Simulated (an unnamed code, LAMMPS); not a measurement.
# A ladder of settings on Zn2+ PF6- in diethyl carbonate and dimethoxyethane at 400 K (128 atoms), part 3 of 3

Aim: see how far forces, energy, pressure and gap of Zn2+ PF6- in diethyl carbonate and dimethoxyethane at 400 K (128 atoms) move when the settings change, and what each change costs. A setting counts as converged where the r.m.s. difference of forces stays under 1 % of the r.m.s. force.

unnamed code; Kohn-Sham DFT, PBE+D3(BJ), PAW (set soft_2), plane waves.

The cell: 25 C, 13 O, 60 H, 4 P, 24 F and 2 Zn. The network of contacts between molecules at the start is that of the classical potential that made the cell. The density was typed from a rule of thumb and may lie off the real one at this temperature. The Brillouin zone is sampled at Γ only, in a cell whose shortest periodic width is 11 Å.

So far, gap on the k-mesh (eV): step 10 (the reference in detail) 4.07.

### Step 11. Structure statistics

These statistics describe the geometry on which the runs were made.

Density 1.42 g/cm³, 11.69 Å³ an atom.

g(r), total and by pair (bins of 0.2 Å):

| r (Å) | total | H-H | H-C | H-F | H-O | H-P | H-Zn |
| --- | --- | --- | --- | --- | --- | --- | --- |
| 1.00 | 1.99 | 0.00 | 10.85 | 0.00 | 0.00 | 0.00 | 0.00 |
| 1.20 | 1.69 | 0.00 | 8.95 | 0.00 | 0.00 | 0.00 | 0.00 |
| 1.40 | 0.98 | 0.00 | 0.00 | 0.00 | 0.00 | 0.00 | 0.00 |
| 1.60 | 0.92 | 0.71 | 0.00 | 0.00 | 0.00 | 0.00 | 0.00 |
| 1.80 | 1.04 | 4.34 | 0.00 | 0.00 | 0.00 | 0.00 | 0.00 |
| 2.00 | 0.90 | 0.15 | 0.84 | 0.00 | 5.72 | 0.00 | 0.00 |
| 2.20 | 1.45 | 0.96 | 2.00 | 0.43 | 3.80 | 0.00 | 0.00 |
| 2.40 | 1.33 | 1.67 | 1.01 | 0.85 | 0.66 | 0.00 | 0.00 |
| 2.60 | 0.85 | 1.08 | 0.93 | 1.14 | 1.12 | 0.00 | 0.00 |
| 2.80 | 0.69 | 0.72 | 0.77 | 0.69 | 1.05 | 0.00 | 0.00 |
| 3.00 | 0.75 | 0.81 | 0.66 | 0.92 | 0.50 | 0.28 | 2.17 |
| 3.20 | 0.92 | 0.85 | 0.84 | 0.69 | 1.02 | 0.97 | 3.76 |
| 3.40 | 0.78 | 0.88 | 0.59 | 0.89 | 0.60 | 1.29 | 2.95 |
| 3.60 | 0.93 | 0.74 | 0.73 | 0.96 | 0.59 | 1.34 | 3.83 |
| 3.80 | 0.97 | 0.59 | 1.01 | 1.29 | 1.00 | 0.53 | 4.07 |
| 4.00 | 1.10 | 0.99 | 1.09 | 1.13 | 0.91 | 2.17 | 2.21 |
| 4.20 | 0.90 | 0.84 | 0.65 | 1.10 | 1.29 | 1.68 | 0.00 |
| 4.40 | 1.12 | 0.97 | 1.29 | 1.26 | 1.10 | 1.41 | 0.00 |
| 4.60 | 1.17 | 1.18 | 1.05 | 1.56 | 1.77 | 1.31 | 0.00 |
| 4.80 | 1.06 | 1.13 | 0.89 | 1.29 | 1.16 | 1.20 | 0.43 |
| 5.00 | 0.98 | 0.83 | 0.75 | 1.29 | 0.77 | 1.78 | 0.00 |
| 5.20 | 0.96 | 0.88 | 1.02 | 1.23 | 0.59 | 1.48 | 0.54 |
| 5.40 | 0.96 | 0.87 | 0.87 | 1.21 | 0.81 | 1.52 | 0.87 |
| 5.60 | 1.00 | 1.01 | 1.00 | 1.27 | 0.58 | 1.26 | 0.78 |

Bonds by pair of elements; cutoffs follow the first minimum of g(r), held within bounds set by covalent radii, and pairs that aren't listed don't count as bonded:

| pair A-B | cutoff (Å) | bonds | mean length (Å) | spread (Å) | shortest (Å) | B about A | A about B |
| --- | --- | --- | --- | --- | --- | --- | --- |
| H-C | 1.34 | 60 | 1.09 | 0.033 | 1.01 | 1 | 2.4 |
| C-C | 1.85 | 7 | 1.5 | 0.026 | 1.47 | 0.56 | 0.56 |
| C-O | 1.73 | 25 | 1.43 | 0.051 | 1.24 | 1 | 1.92 |
| F-P | 2 | 24 | 1.61 | 0.025 | 1.56 | 1 | 6 |
| F-Zn | 2.12 | 1 | 1.99 | 0 | 1.99 | 0.042 | 0.5 |
| O-Zn | 2.43 | 10 | 1.92 | 0.066 | 1.82 | 0.769 | 5 |

How many atoms have how many bonded neighbours:

| element | mean | 1 | 2 | 3 | 4 | 5 | 6 |
| --- | --- | --- | --- | --- | --- | --- | --- |
| C | 3.96 | 0 | 0 | 1 | 24 | 0 | 0 |
| F | 1.04 | 23 | 1 | 0 | 0 | 0 | 0 |
| H | 1 | 60 | 0 | 0 | 0 | 0 | 0 |
| O | 2.69 | 0 | 4 | 9 | 0 | 0 | 0 |
| P | 6 | 0 | 0 | 0 | 0 | 0 | 4 |
| Zn | 5.5 | 0 | 0 | 0 | 0 | 1 | 1 |

Rings of the network by King's shortest-path rule, up to 12 atoms, one path for each pair of neighbours; H, halogens, alkali and alkaline-earth atoms are left out, and the last column divides by all other atoms, bonded or not:

| ring size (atoms) | rings | per network atom |
| --- | --- | --- |
| 5 | 4 | 0.091 |

By these cutoffs 96 % of C atoms have 4, 96 % of F atoms have 1, all H atoms have 1 and 69 % of O atoms have 3 bonded neighbours. All rings counted have 5 atoms.

Local excerpt of 8 atoms (numbers count through the whole input) about P99, which bears the longest force; x, y, z are measured from there.

| atom | x | y | z | distance (Å) | bonds | Löwdin charge (e) | Fx | Fy | Fz (eV/Å) |
| --- | --- | --- | --- | --- | --- | --- | --- | --- | --- |
| P99 | 0.00 | 0.00 | 0.00 | 0.00 | 6 | 2.46 | 2.48 | -4.02 | -2.17 |
| F101 | -0.93 | 1.13 | -0.57 | 1.57 | 1 | -0.44 | -0.54 | 0.70 | -0.22 |
| F105 | 1.32 | 0.91 | 0.07 | 1.61 | 1 | -0.47 | -0.16 | 1.46 | 0.11 |
| F100 | -0.36 | 0.34 | 1.53 | 1.61 | 2 | -0.49 | -0.56 | 0.46 | 0.30 |
| F104 | 0.96 | -1.22 | 0.45 | 1.62 | 1 | -0.50 | 0.82 | -0.90 | 2.24 |
| F103 | 0.43 | -0.56 | -1.47 | 1.62 | 1 | -0.49 | -0.78 | 1.18 | -1.68 |
| F102 | -1.19 | -1.14 | 0.04 | 1.65 | 1 | -0.49 | -1.19 | 0.62 | 0.06 |
| H82 | -2.25 | 1.74 | 1.32 | 3.13 | 1 | 0.19 | 0.36 | 0.30 | -0.40 |

The column of bonds counts only the pairs H-C within 1.34 Å, C-C within 1.85 Å, C-O within 1.73 Å, F-P within 2.00 Å, F-Zn within 2.12 Å, O-Zn within 2.43 Å; other neighbours, such as metal atoms beside each other in a compound, aren't counted, and periodic images can show an atom twice.

### Step 12. Results

* free energy per atom: -341.1910 eV/atom
* pressure: 3.876 GPa
* r.m.s. force component: 1.133 eV/Å
* gap (highest filled to lowest empty level): 4.072 eV
* wall time of the 6 DFT runs: 5.8 min

In words: Tightening the reference moves its forces by 0.0011 % with the preset high at the same cutoff, within the tolerance. No finished run tests a higher cutoff or a denser k-mesh on its own, so convergence there is open. Of the other numerical variants, scf.n_extra_bands = 16 (0.0016 %) and support functions low (0.47 %) stay within 1 % of the reference. Among the changes of functional, dispersion, potentials or spin set against this reference, functional r2SCAN+D3(BJ) (500 eV) moves the forces most, by 200 meV/Å r.m.s. (18 %). At 128 atoms the run with support functions low takes roughly 9.4 times the time of plane waves (whose run also made extra analyses, so the like-for-like ratio is larger), in 19 SCF cycles against 10. Differences between support functions and plane waves include what basis error the plane-wave run still has.

Between filled and empty levels lie 4.07 eV (at Γ alone); a semilocal functional tends to put such gaps too low. In a disordered cell it changes from sample to sample and from frame to frame. By these cutoffs 96 % of C atoms have 4, 96 % of F atoms have 1, all H atoms have 1 and 69 % of O atoms have 3 bonded neighbours.

**Limits.** The force components of 1.1 eV/Å r.m.s. reflect the temperature of the frame as well as the gap between the generating potential and DFT, above all in bond lengths inside molecules. The pressure of 3.9 GPa is that of one thermal frame, in which the classical model's bond lengths enter as well as the volume, without the kinetic term and with the strain of bonds inside molecules.

Measured cost of this study's runs, whether or not they are used above (Zn2P4H60C25O13F24, 128 atoms), on shared hosts:

| program | run | level | k-mesh | cutoff | hardware | runs | wall time |
| --- | --- | --- | --- | --- | --- | --- | --- |
| unnamed code | SCF and DOS | PBE+D3(BJ) | 1×1×1 | 420 eV | 4 threads of Arm Neoverse V2 | 4 | 16 to 24 s each |
| unnamed code | SCF and DOS | r2SCAN+D3(BJ) | 1×1×1 | 500 eV | 4 threads of Arm Neoverse V2 | 1 | 58 s |
| unnamed code | SCF and DOS | PBE+D3(BJ), low-accuracy support functions | 1×1×1 | 420 eV | 4 threads of Arm Neoverse V2 | 1 | 3.4 min |

[Hosts, paths, dates, database ids (printed as entryN), source tags and the programs' standing remarks are cut or masked in the printed files.]
